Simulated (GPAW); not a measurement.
**HfSeS (1T multilayer): changed settings of a GW run in GPAW**

A base run on HfSeS (1T multilayer), then changed inputs.

Method: LDA and many-body steps on it, plane waves, in GPAW 26.7.0.

## Step 1: The starting structure

The cell holds 6 atoms: 2 Hf, 2 S and 2 Se. Cell: a = 3.618 Å, b = 3.618 Å, c = 20.100 Å, α = 90.0°, β = 90.0°, γ = 120.0°. It derives from HfSeS. Vacuum lies along c.

Structure file:

```cif
data_structure
_symmetry_space_group_name_H-M 'P 1'
_symmetry_Int_Tables_number 1
_cell_length_a 3.6180
_cell_length_b 3.6180
_cell_length_c 20.1000
_cell_angle_alpha 90.000
_cell_angle_beta 90.000
_cell_angle_gamma 120.000
_cell_volume 227.86
loop_
_atom_site_label
_atom_site_type_symbol
_atom_site_fract_x
_atom_site_fract_y
_atom_site_fract_z
_atom_site_occupancy
Hf1 Hf 0.00000 0.00000 0.35840 1
S2 S 0.33333 0.66667 0.42762 1
Se3 Se 0.66667 0.33333 0.27819 1
Hf4 Hf 0.00000 0.00000 0.64902 1
S5 S 0.33333 0.66667 0.71799 1
Se6 Se 0.66667 0.33333 0.56869 1
```

The structure was relaxed with LDA. The runs that relaxed it are not among those shown. Spin-orbit coupling is left out unless a step names it.

## Step 2: Base

This step: GPAW 26.7.0; G0W0 on LDA, plane waves, PAW.

G0W0 replaces the xc potential by the self-energy, built once from these orbitals. Only a window of levels is corrected, while the sums run over the empty bands that the input names.

The input, run.py:

```python
import json
import numpy as np
from gpaw.mpi import world
from gpaw.response.g0w0 import G0W0

gw = G0W0('full.gpw',
    filename='gw',
    kpts=[0, 9],
    bands=(22, 26),
    ecut=24,
    nbands=60,
    truncation='2D',
    integrate_gamma='sphere',
    q0_correction=True,
    frequencies={'type': 'nonlinear', 'domega0': 0.15, 'omega2': 15.0},
    eta=0.1,
    nblocksmax=True)
gw.calculate()
res = {mode: {k: v for k, v in r.items() if k != 'sigma_eskwn'}
       for mode, r in gw.all_results.items()}

if world.rank == 0:
    with open('result.json', 'w') as f:
        json.dump(res, f, default=lambda x: x.tolist())
```

Run with:

```bash
$ mpirun -n 8 gpaw python run.py
```

Numbers of over 12 decimals in the logs are rounded to 6 here.

The program printed:

```text
Using integrator: PointIntegrator
NonLinearFrequencyDescriptor(from 0.000 to 78.187 eV, 166 points)
Nonperiodic BCs:  [False False  True]
Using integrator: PointIntegrator
NonLinearFrequencyDescriptor(from 0.000 to 78.187 eV, 166 points)
Nonperiodic BCs:  [False False  True]
Applying analytical 2D correction to W:
    Evaluating Gamma point contribution to W on a 23x23x1 grid
  ___  _ _ _
 |   || | | |
 | | || | | |
 |__ ||_____|
 |___|

BZ k-points: Symmetries present (total): 6

  [... matrices ...]
81 k-points: 9 x 9 x 1 Monkhorst-Pack grid
12 k-points in the irreducible part of the Brillouin zone
       k-points in crystal coordinates                weights
   0:     0.00000000    0.00000000    0.00000000          1/81
   1:     0.11111111    0.00000000    0.00000000          6/81
   2:     0.22222222   -0.11111111    0.00000000          6/81
   3:     0.22222222    0.00000000    0.00000000          6/81
   4:     0.33333333   -0.11111111    0.00000000         12/81
   5:     0.33333333    0.00000000    0.00000000          6/81
   6:     0.33333333    0.33333333    0.00000000          2/81
   7:     0.44444444   -0.22222222    0.00000000          6/81
   8:     0.44444444   -0.11111111    0.00000000         12/81
   9:     0.44444444    0.00000000    0.00000000          6/81
          ...
  11:     0.44444444    0.44444444    0.00000000          6/81

Distributing spins, k-points and bands (1 x 2 x 4) over 1 process
Number of blocks: 8

Quasi particle states:
k-points (IBZ indices): [0, 9]
Band range: (22, 26)
  [... matrices ...]
Computational parameters:
Plane wave cut-off: 24 eV
Number of bands: 60
Coulomb cutoff: 2D
Broadening: 0.1 eV

fxc modes: GW
Kernel: RPA
Using full-frequency real axis integration
Summing all q:

Calculating screened Coulomb potential
2D Coulomb truncation
NonLinearFrequencyDescriptor(from 0.000 to 78.187 eV, 166 points)
Removing empty qpoint cache files...

Calculating chi0 body with:
    Ground state adapter containing:
    Number of spins: 1
    Number of kpoints: 81
    Number of irreducible kpoints: 12
    Number of completely occupied states: 24
    Number of partially occupied states: 24
    Occupied states memory: 11.865234375 M / cpu

    Linear response parametrization:
    q_c: [0.0, 0.0, 0.0]
    Number of frequency points: 166
    Planewave cutoff: 24.0
    Number of bands: 60
    Number of planewaves: 71
    Broadening (eta): 0.1
    comm.size: 8
    kncomm.size: 1
    blockcomm.size: 8

    Memory estimate of potentially large arrays:
        chi0_wGG: 1.596081 M / cpu
Integrating chi0 body.

Symmetries of q_c:
    Direct symmetries (Uq -> q): 6
    Indirect symmetries (TUq -> q): 6
In total 12 allowed symmetries.

  [... matrices ...]
12 groups of equivalent kpoints. 85.185185% reduction.

Integral kind: spectral function
Integrating chi0 head and wings.

Symmetries of q_c:
    Direct symmetries (Uq -> q): 6
    Indirect symmetries (TUq -> q): 6
In total 12 allowed symmetries.

  [... matrices ...]
12 groups of equivalent kpoints. 85.185185% reduction.

Integral kind: spectral function wings

Calculating chi0 body with:
    Ground state adapter containing:
    Number of spins: 1
    Number of kpoints: 81
    Number of irreducible kpoints: 12
    Number of completely occupied states: 24
    Number of partially occupied states: 24
    Occupied states memory: 11.865234375 M / cpu

[... the further q-points ...]

Results:
f:      Occupation numbers
eps:     KS-eigenvalues [eV]
vxc:     KS vxc [eV]
exx:     Exact exchange [eV]
sigma:   Self-energies [eV]
dsigma:  Self-energy derivatives
Z:       Renormalization factors
qp:      QP-energies [eV]

k-point 0 (0): (0.000, 0.000, 0.000)                GW
band       f     eps     vxc     exx   sigma  dsigma       Z      qp
                                                                   GW
  22   1.000   1.289 -16.357 -17.777   2.238  -0.317   0.759   1.910
  23   1.000   1.289 -16.357 -17.777   2.238  -0.317   0.759   1.910
  24   0.000   2.681 -16.408 -11.100  -2.955  -0.349   0.741   4.425
  25   0.000   2.681 -16.408 -11.100  -2.955  -0.349   0.741   4.425

k-point 1 (9): (0.444, 0.000, 0.000)                GW
band       f     eps     vxc     exx   sigma  dsigma       Z      qp
                                                                   GW
  22   1.000  -0.040 -15.615 -17.770   2.730  -0.355   0.738   0.385
  23   1.000   0.143 -15.801 -17.889   2.690  -0.347   0.742   0.590
  24   0.000   1.759 -14.912 -10.450  -2.403  -0.331   0.751   3.305
  25   0.000   1.858 -15.110 -10.683  -2.364  -0.331   0.751   3.408
```

Wall time 2.8 min (8 MPI ranks of Arm Neoverse V1, shared host); peak memory 4.2 GiB.

This step gave:

* G0W0 gap on the points computed: 1.395 eV
* least direct G0W0 gap on the computed points: 2.515 eV
* Z at the valence top: 0.7593
* Z at the conduction bottom: 0.7512
* starting gap on the mesh: 0.4702 eV
* k of the valence top: 0, 0, 0
* k of the conduction bottom: 0.4444, 0, 0

The gap on the mesh goes from 0.47 eV to 1.39 eV, a correction of +0.92 eV.

## Step 3: Point off the mesh

Edit run.py of step 2 so:

```diff
@@ -7,6 +7,6 @@
     filename='gw',
-    kpts=[0, 9],
+    kpts=[[0.137, 0.291, 0]],
     bands=(22, 26),
-    ecut=24,
-    nbands=60,
+    ecut=32,
+    nbands=93,
     truncation='2D',
```

Run with:

```bash
$ mpirun -n 8 gpaw python run.py
```

The program printed:

```text

--- the script ended with ---
ValueError: Could not find k-point: [0.137, 0.291, 0]
```

The job ended after 28 s (8 MPI ranks; peak memory 1.9 GiB).

The run stopped with an error after 28 s.

The program's words: ValueError: Could not find k-point: [0.137, 0.291, 0]

The fault put into this input: point off the mesh.

## Step 4: The runs together

Times are wall times on 8 MPI ranks of Arm Neoverse V1, shared host, good to a factor of about two.

```csv
run,mesh,bands,screening cutoff (eV),DFT gap (eV),gap on the mesh (eV),direct (eV),time
base,9×9×1,60,24,0.470,1.395,2.515,2.8 min
```

## Step 5: Outcome

| Item | Value |
| --- | --- |
| base | 1.395 eV |
| known limits | not at the basis limit; no spin-orbit coupling |

What this shows: Bands and cutoff are finite, so the gap is not at the basis limit. The miss can reach some tenths of an eV and take either sign; the mesh is an error of its own. These stock PAW sets were not made for GW; the filled d or f shell of Hf and Se lies in the frozen core, which bears on start and correction. In the G0W0 run levels were corrected at 2 k points alone, so a gap called «on the mesh» is the least over those, and an edge elsewhere would be missed. Mesh or cutoff lie under what a gap needs, so these runs test behaviour and cost; their gaps are not to be quoted. The many-body steps are scalar-relativistic: spin-orbit coupling is not in them.

[Paths, hosts, dates, memory and timing lines, banners, echoed tables and standing remarks are left out of the program output.]

[Logs are printed without paths, hosts, clocks, repeated set-up lines and the standing remarks that a program may print on its own settings, such as how far it seeks lower states.]

[Runs of the session that timed out or met a known fault of the program may be left out.]

[Hosts, paths, dates, database ids (printed as entryN), source tags and the programs' standing remarks are cut or masked in the printed files.]
